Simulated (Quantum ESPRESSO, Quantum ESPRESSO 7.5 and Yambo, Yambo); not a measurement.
## WS2 (2H monolayer): Bethe-Salpeter spectra with Yambo

How far does the k mesh set the exciton binding of WS2 (2H monolayer)?

Program: Quantum ESPRESSO 7.5 and Yambo 5.3.0. Level of theory: PBE and many-body steps on it, plane waves. Results are calculated unless marked as measured.

**1. The structure**

The cell holds 3 atoms: 1 W and 2 S. Its edges and angles: a = 3.187 Å, b = 3.187 Å, c = 16.000 Å, α = 90.0°, β = 90.0°, γ = 120.0°. Vacuum lies along c.

The structure was relaxed with PBE. The runs that relaxed it are not among those shown. Spin-orbit coupling is left out unless a step names it.

**2. Empty states on the mesh, 6×6×1 mesh, 79 bands**

This step: Quantum ESPRESSO 7.5; DFT, PBE, plane waves, norm-conserving pseudopotentials.

The sums over transitions need many empty states on a uniform mesh; this step solves for them.

pw.in reads:

```
&control
  calculation = 'nscf'
  prefix = 'x'
  outdir = 'o'
  pseudo_dir = 'pseudo'
/
&system
  ibrav = 0
  nat = 3
  ntyp = 2
  ecutwfc = 62.0
  nbnd = 79
  force_symmorphic = .true.
/
&electrons
  conv_thr = 1e-9
  electron_maxstep = 80
  diago_full_acc = .true.
  diago_thr_init = 5e-6
/
ATOMIC_SPECIES
  W 183.84 W.upf
  S 32.06 S.upf
CELL_PARAMETERS angstrom
  3.1869316859 0.0000000000 0.0000000000
  -1.5934658430 2.7599638001 0.0000000000
  0.0000000000 0.0000000000 16.0000000000
ATOMIC_POSITIONS crystal
  W 0.3333333333 0.6666666667 0.5000000000
  S 0.6666666667 0.3333333333 0.5982131477
  S 0.6666666667 0.3333333333 0.4017868523
K_POINTS automatic
  6 6 1 0 0 0
```

Started as:

```sh
$ OMP_NUM_THREADS=1 mpirun -n 8 pw.x -nk 4 -in pw.in > pw.out
```

What it wrote:

```text
Program PWSCF v.7.5 starts

     This program is part of the open-source Quantum ESPRESSO suite
     for quantum simulation of materials; please cite
         "P. Giannozzi et al., J. Phys.:Condens. Matter 21 395502 (2009);
         "P. Giannozzi et al., J. Phys.:Condens. Matter 29 465901 (2017);
         "P. Giannozzi et al., J. Chem. Phys. 152 154105 (2020);
     in publications or presentations arising from this work. More details at

     Atomic positions and unit cell read from directory:
     o/x.save/

     Message from routine setup:
[...]
26.1369  26.8727  26.9562  27.3946  27.6444  28.2501  28.9000  29.1070
    29.1360  29.5863  30.2448  30.9120  31.0944  31.1392  32.2435  32.4466
    32.4602  33.7400  33.8348  34.3653  34.4178  34.4609  34.8929

          k = 0.0000-0.5774 0.0000 (  7782 PWs)   bands (ev):

     [... further k-points ...]

     highest occupied, lowest unoccupied level (ev):     0.6479    2.4592

     XML data file, pseudopotentials, collected wavefunctions

=------------------------------------------------------------------------------=
   JOB DONE.
=------------------------------------------------------------------------------=
```

The job ended after 6.2 s (8 MPI ranks of Arm Neoverse V2, shared host; peak memory 0.62 GiB; 47 s of CPU time).

Numbers from this step:

```
gap                                                           : 1.811 eV
k of the valence top                                          : 0.3333, 0.3333, 0
k of the conduction bottom                                    : 0.3333, 0.3333, 0
least direct gap                                              : 1.811 eV
k points computed                                             : 7
lowest point of the top converged band, above the valence top : 32.10 eV
```

On this mesh the gap is 1.811 eV.

The density comes from a self-consistent run that is not shown.

**3. Conversion and set-up**

This step: Yambo 5.3.0; conversion and set-up on PBE, plane waves, norm-conserving pseudopotentials.

The states are converted to the many-body program's format and the q mesh is built.

Started as:

```sh
$ (cd o/x.save; p2y > p2y.log; mv SAVE ../..); yambo > setup.log
```

What it wrote:

```text
 Yambo, version 5.3.0

 [02] CORE Variables Setup
 =========================

  [02.01] Unit cells
  ==================

  Cell kind             :  HCP
  Atoms in the cell     :  W  S
  number of W  atoms    :  1
  number of S  atoms    :  2

  List of atomic masses
  Mass of W     :  183.8400
  Mass of S     :  32.06000

  List of atomic coordinates    : [cc]
  W1       : -0.36411E-09   3.4771       15.118      order 1
  S1       :   3.01121   1.73853  18.08734  order 2
  S2       :   3.01121   1.73853  12.14827  order 3

[...]
BZ  Q-points                                      :   36

 K/Q-points units:
 rlu = crystal or reduced units; cc = cartesian coordinates; iku = interal k-units

 Q [1]          [rlu]:  0.000000  0.000000  0.000000
 Q [2]          [rlu]:  0.66288E-17  0.16667       0.0000
 Q [3]          [rlu]:  0.13258E-16  0.33333       0.0000
 Q [4]          [rlu]: -0.19887E-16 -0.50000       0.0000
 Q [5]          [rlu]:  0.166667  0.166667  0.000000
 Q [6]          [rlu]:  0.166667  0.333333  0.000000
 Q [7]          [rlu]:  0.333333  0.333333  0.000000

  [03.01] X indexes
  =================

   [03.01.01] Sigma indexes
   ========================

 [06] Game Over & Game summary
```

**4. Screening and self-energy, 6×6×1 mesh, 79 bands, screening to 108.8 eV**

G0W0 replaces the xc potential by the self-energy, built once from these orbitals. Only a window of levels is corrected, while the sums run over the empty bands that the input names.

This step: G0W0 on PBE, plane waves, norm-conserving pseudopotentials.

gw1.in reads:

```
HF_and_locXC
gw0
dyson
ppa
em1d
rim_cut
rim_w
RandQpts= 3000000
RandGvec= 100 RL
CUTGeo= "slab z"
RandGvecW= 9 RL
EXXRLvcs= 62 Ry
VXCRLvcs= 248 Ry
Chimod= "HARTREE"
% BndsRnXp
 1 | 79 |
%
NGsBlkXp= 8 Ry
% LongDrXp
 1 | 1 | 0 |
%
% GbndRnge
 1 | 79 |
%
DysSolver= "n"
ExtendOut
PPAPntXp= 27.21138 eV
% QPkrange
 7 | 7 | 12 | 15 |
 1 | 1 | 12 | 15 |
%
```

Started as:

```sh
$ OMP_NUM_THREADS=2 mpirun -n 4 yambo -F gw1.in -J gw1 -C gw1 > gw1.log
```

What it wrote:

```text
 Yambo, version 5.3.0

 [02] CORE Variables Setup
 =========================

  [... cell, symmetries and grids as in the set-up ...]

  [02.05] Energies & Occupations
  ==============================

  [X] === General ===
  [X] Electronic Temperature                        :  0.000000  0.000000 [eV K]
  [X] Bosonic    Temperature                        :  0.000000  0.000000 [eV K]
  [X] Finite Temperature mode                       : no
  [X] El. density                                   :  0.18475E+24 [cm-3]
[...]
QP @ state[ 1 ] b range                          :  12  15
  QP @ state[ 2 ] K range                          :   7   7
  QP @ state[ 2 ] b range                          :  12  15
  GF energies kind                                 : Perdew, Burke & Ernzerhof(X)+Perdew, Burke & Ernzerhof(C)
  GF WF`s kind                                     : Perdew, Burke & Ernzerhof(X)+Perdew, Burke & Ernzerhof(C)
  Xs energies kind                                 : Perdew, Burke & Ernzerhof(X)+Perdew, Burke & Ernzerhof(C)
  Xs WF`s kind                                     : Perdew, Burke & Ernzerhof(X)+Perdew, Burke & Ernzerhof(C)

 [14] Game Over & Game summary
```

This step gave:

| Quantity | Value |
| --- | --- |
| G0W0 gap on the points computed | 2.857 eV |
| starting gap on the mesh | 1.811 eV |
| k of the valence top | 0.3333, 0.3333, 0 |
| k of the conduction bottom | 0.3333, 0.3333, 0 |
| least direct G0W0 gap on the computed points | 2.857 eV |

The gap on the mesh goes from 1.81 eV to 2.86 eV, a correction of +1.05 eV.

The gap opens by 1.045 eV; the next steps shift the empty bands rigidly by 1.045 eV.

**5. Empty states on the mesh, 6×6×1 mesh, 29 bands**

This step: Quantum ESPRESSO 7.5; DFT, PBE, plane waves, norm-conserving pseudopotentials.

pw.in, as its differences from that of step 2:

```diff
@@ -11,3 +11,3 @@
   ecutwfc = 62.0
-  nbnd = 79
+  nbnd = 29
   force_symmorphic = .true.
```

Started as:

```sh
$ OMP_NUM_THREADS=1 mpirun -n 8 pw.x -nk 4 -in pw.in > pw.out
```

What it wrote:

```text
[banner, memory and clock lines left out]
Program PWSCF v.7.5 starts

     Atomic positions and unit cell read from directory:
     o/x.save/

     Message from routine setup:
     using ibrav=0 with symmetry is DISCOURAGED, use correct ibrav instead

     bravais-lattice index     =            0
     lattice parameter (alat)  =       6.0224  a.u.
     unit-cell volume          =     949.7137 (a.u.)^3
     number of atoms/cell      =            3
     number of atomic types    =            2
     number of electrons       =        26.00
[...]
11.0970  11.0970  13.2148  13.3276  13.3276

          k = 0.0000 0.1925 0.0000 (  7875 PWs)   bands (ev):

[...]
11.6769  11.7595  12.2503  13.1979  13.4345

          k = 0.0000 0.3849 0.0000 (  7849 PWs)   bands (ev):

[...]
-3.8279  -2.4095  -1.2667  -0.9644  -0.5400   3.1980   3.2302   4.2637
     5.0843   7.2482   7.8721   7.9008   9.0578   9.0692  10.5274  11.0238
    12.1788  12.2740  12.6270  13.0613  14.6271

          k = 0.0000-0.5774 0.0000 (  7782 PWs)   bands (ev):

     [... further k-points ...]

     highest occupied, lowest unoccupied level (ev):     0.6479    2.4592

     XML data file, pseudopotentials, collected wavefunctions
```

The job ended after 2.3 s (8 MPI ranks; peak memory 0.47 GiB).

This step gave:

- gap: 1.811 eV
- k of the valence top: 0.3333, 0.3333, 0
- k of the conduction bottom: 0.3333, 0.3333, 0
- least direct gap: 1.811 eV
- k points computed: 7
- lowest point of the top converged band, above the valence top: 12.30 eV

On this mesh the gap is 1.811 eV.

**6. Conversion and set-up**

This step: Yambo 5.3.0; conversion and set-up on PBE, plane waves, norm-conserving pseudopotentials.

Started as:

```sh
$ (cd o/x.save; p2y > p2y.log; mv SAVE ../..); yambo > setup.log
```

What it wrote:

```text
 Yambo, version 5.3.0

 [02] CORE Variables Setup
 =========================

  [02.01] Unit cells
  ==================

  Cell kind             :  HCP
  Atoms in the cell     :  W  S
  number of W  atoms    :  1
  number of S  atoms    :  2

  List of atomic masses
  Mass of W     :  183.8400
  Mass of S     :  32.06000

  List of atomic coordinates    : [cc]
  W1       : -0.36411E-09   3.4771       15.118      order 1
  S1       :   3.01121   1.73853  18.08734  order 2
  S2       :   3.01121   1.73853  12.14827  order 3

[...]
BZ  Q-points                                      :   36

 K/Q-points units:
 rlu = crystal or reduced units; cc = cartesian coordinates; iku = interal k-units

 Q [1]          [rlu]:  0.000000  0.000000  0.000000
 Q [2]          [rlu]:  0.66288E-17  0.16667       0.0000
 Q [3]          [rlu]:  0.13258E-16  0.33333       0.0000
 Q [4]          [rlu]: -0.19887E-16 -0.50000       0.0000
 Q [5]          [rlu]:  0.166667  0.166667  0.000000
 Q [6]          [rlu]:  0.166667  0.333333  0.000000
 Q [7]          [rlu]:  0.333333  0.333333  0.000000

  [03.01] X indexes
  =================

   [03.01.01] Sigma indexes
   ========================

 [06] Game Over & Game summary
```

[end of part 1 of 5]

[Paths, hosts, dates, memory and timing lines, banners, echoed tables and standing remarks are left out of the program output.]

[Logs are printed without paths, hosts, clocks, repeated set-up lines and the standing remarks that a program may print on its own settings, such as how far it seeks lower states.]

[Runs of the session that timed out or met a known fault of the program may be left out.]

[Hosts, paths, dates, database ids (printed as entryN), source tags and the programs' standing remarks are cut or masked in the printed files.]
